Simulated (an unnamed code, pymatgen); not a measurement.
# Ca2La: calculated diffraction lines

```
sample
1.0
    6.1446610900     0.0000000000     0.0000000000
   -3.0723305400     5.3214326000     0.0000000000
    0.0000000000     0.0000000000     3.6705441100
La Ca
1 2
Direct
0.00000000 0.00000000 0.00000000
0.66666667 0.33333333 0.61195000
0.33333333 0.66666667 0.38805000
```

A made-up structure: cell and coordinates come from a PBE relaxation of a made-up starting structure.

Q: Which lines appear with neutrons of λ = 1.5402 Å between 5° and 80°, and how strong are they (the 25 strongest lines; no thermal factor)?

| 2θ (°) | d (Å) | I | hkl |
| --- | --- | --- | --- |
| 16.642 | 5.3214 | 11.3 | 100 |
| 24.222 | 3.6705 | 0.2 | 001 |
| 29.033 | 3.0723 | 95.9 | 110 |
| 29.532 | 3.0215 | 100.0 | 011 |
| 33.648 | 2.6607 | 2.9 | 200 |
| 38.158 | 2.3559 | 0.4 | 111 |
| 41.891 | 2.1543 | 52.6 | 201 |
| 45.025 | 2.0113 | 3.5 | 210 |
| 49.620 | 1.8353 | 3.7 | 002 |
| 51.462 | 1.7738 | 34.4 | 300 |
| 51.774 | 1.7639 | 73.3 | 121 |
| 52.701 | 1.7350 | 25.6 | 102 |
| 57.657 | 1.5971 | 0.2 | 301 |
| 58.520 | 1.5756 | 17.2 | 112 |
| 60.174 | 1.5362 | 26.8 | 220 |
| 61.294 | 1.5107 | 20.2 | 022 |
| 62.904 | 1.4759 | 2.0 | 310 |
| 65.837 | 1.4171 | 0.2 | 221 |
| 68.442 | 1.3693 | 48.0 | 311 |
| 69.228 | 1.3557 | 34.0 | 212 |
| 70.742 | 1.3304 | 0.9 | 400 |
| 74.283 | 1.2754 | 12.3 | 302 |
| 76.008 | 1.2507 | 21.0 | 041 |
| 78.014 | 1.2235 | 3.5 | 003 |
| 78.219 | 1.2208 | 1.5 | 320 |

The strongest lines are 011 at 29.53°, 110 at 29.03° and 121 at 51.77°. Calculated with pymatgen: kinematic powder neutron diffraction, constant wavelength, bound coherent scattering lengths of natural elements, Lorentz factor 1/(sin² θ cos θ), nuclear scattering alone. In this Laue class inequivalent planes fall at the same angle; a line is named by one strong member, which may differ between radiations.

Measured cost of the runs behind these results (Ca2La), all on 4 threads of Arm Neoverse V2, shared host:

| program | run | level | atoms | k-mesh | cutoff | wall time |
| --- | --- | --- | --- | --- | --- | --- |
| pymatgen | neutron powder pattern | – | – | – | – | 1.3 s |
| unnamed code | cell relaxation | PBE | 3 | 6×6×7 | 420 eV | 8.4 s |

[Logs are printed without paths, hosts, clocks, repeated set-up lines and the standing remarks that a program may print on its own settings, such as how far it seeks lower states.]

[A formula made up here can match a known compound.]
